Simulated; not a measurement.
## Ga1-xInxAs: energy of mixing

What does it cost to mix the two end members?

Calculated with an electronic-structure code, PBEsol, PAW files of the set soft_1, cutoff 600 eV, Fermi–Dirac smearing 0.02 eV, k-mesh 4×4×4, no spin polarisation, no spin-orbit coupling.

Each composition is one ordered cell of the zinc blende structure with 8 sites to fill (x is the share of In on the Ga sites), chosen so that its near-neighbour pairs are as close to random as the cell allows, with cell and atoms relaxed. The cell at x = 0.125: a = 8.0823 Å, b = 8.0823 Å, c = 8.0823 Å, α = 60.00°, β = 60.00°, γ = 60.00°.

```csv
atom,x,y,z
In,0.0000,0.0000,0.0000
As,0.3750,0.3750,0.3750
As,0.3750,0.3750,0.8750
As,0.3750,0.8750,0.3750
As,0.3895,0.8702,0.8702
As,0.8750,0.3750,0.3750
As,0.8702,0.3895,0.8702
As,0.8702,0.8702,0.3895
As,0.8702,0.8702,0.8702
Ga,0.0001,0.0001,0.4999
Ga,0.0001,0.4999,0.0001
Ga,0.0001,0.4999,0.4999
Ga,0.4999,0.0001,0.0001
Ga,0.4999,0.0001,0.4999
Ga,0.4999,0.4999,0.0001
Ga,0.5000,0.5000,0.5000
```

| x | formula | space group | mixing energy for each mixed site (meV) |
| --- | --- | --- | --- |
| 0 | GaAs | F-43m | 0.0 |
| 0.125 | InGa7As8 | F-43m | 25.3 |
| 0.25 | InGa3As4 | Amm2 | 42.5 |
| 0.5 | InGaAs2 | Ima2 | 49.3 |
| 0.625 | In5Ga3As8 | R3m | 50.0 |
| 0.75 | In3GaAs4 | Amm2 | 36.9 |
| 0.875 | In7GaAs8 | F-43m | 20.0 |
| 1 | InAs | F-43m | 0.0 |

**Question.** Fit the trend and give the value at x = 0.375, a row left out above.

The law is y = (1 − x) y0 + x y1 − b x(1 − x). With w = x(1 − x) and δ the distance of each inner row from the straight line, b = −Σδw/Σw².

| x | w | δ |
| --- | --- | --- |
| 0.125 | 0.1094 | 25.3 |
| 0.25 | 0.1875 | 42.5 |
| 0.5 | 0.2500 | 49.3 |
| 0.625 | 0.2344 | 50.0 |
| 0.75 | 0.1875 | 36.9 |
| 0.875 | 0.1094 | 20.0 |

Σδw = 43.89 and Σw² = 0.2117, so b = −207 meV. At x = 0.375 the law gives 48.6 meV. The run itself gives 53.0 meV, so the estimate misses by 4.4 meV; the fitted rows themselves lie up to 3.6 meV off the law.

The interaction parameter of a regular solution is Ω = −b = 207 meV for each mixed site. It is positive, and Ω/2k_B = 1203 K is the top of the miscibility gap in that model, a rough figure that leaves out vibrations, ordering and substrate strain.

One small ordered cell stands for each composition, so a random alloy may differ.

Measured cost of this study's runs, whether or not they are used above (PBEsol, 16 atoms, k-mesh 4×4×4, cutoff 600 eV), on shared hosts:

| run | formula | hardware | wall time |
| --- | --- | --- | --- |
| cell relaxation and bands | GaAs | 4 threads of AMD EPYC 7B13 (Zen 3) | 94 s |
| cell relaxation and bands | InGa7As8 | 4 threads of Arm Neoverse V2 | 2.2 min |
| cell relaxation and bands | InGa3As4 | 4 threads of Arm Neoverse V2 | 5.7 min |
| cell relaxation | In3Ga5As8 | 4 threads of Arm Neoverse V2 | 2.5 min |
| cell relaxation and bands | InGaAs2 | 4 threads of Arm Neoverse V1 | 8 min |
| cell relaxation | In5Ga3As8 | 4 threads of AMD EPYC 7B13 (Zen 3) | 2.2 min |
| cell relaxation and bands | In3GaAs4 | 4 threads of AMD EPYC 7B13 (Zen 3) | 4.5 min |
| cell relaxation | In7GaAs8 | 4 threads of Arm Neoverse V1 | 2.1 min |
| cell relaxation | InAs | 4 threads of AMD EPYC 7B13 (Zen 3) | 47 s |

[Logs are printed without paths, hosts, clocks, repeated set-up lines and the standing remarks that a program may print on its own settings, such as how far it seeks lower states.]
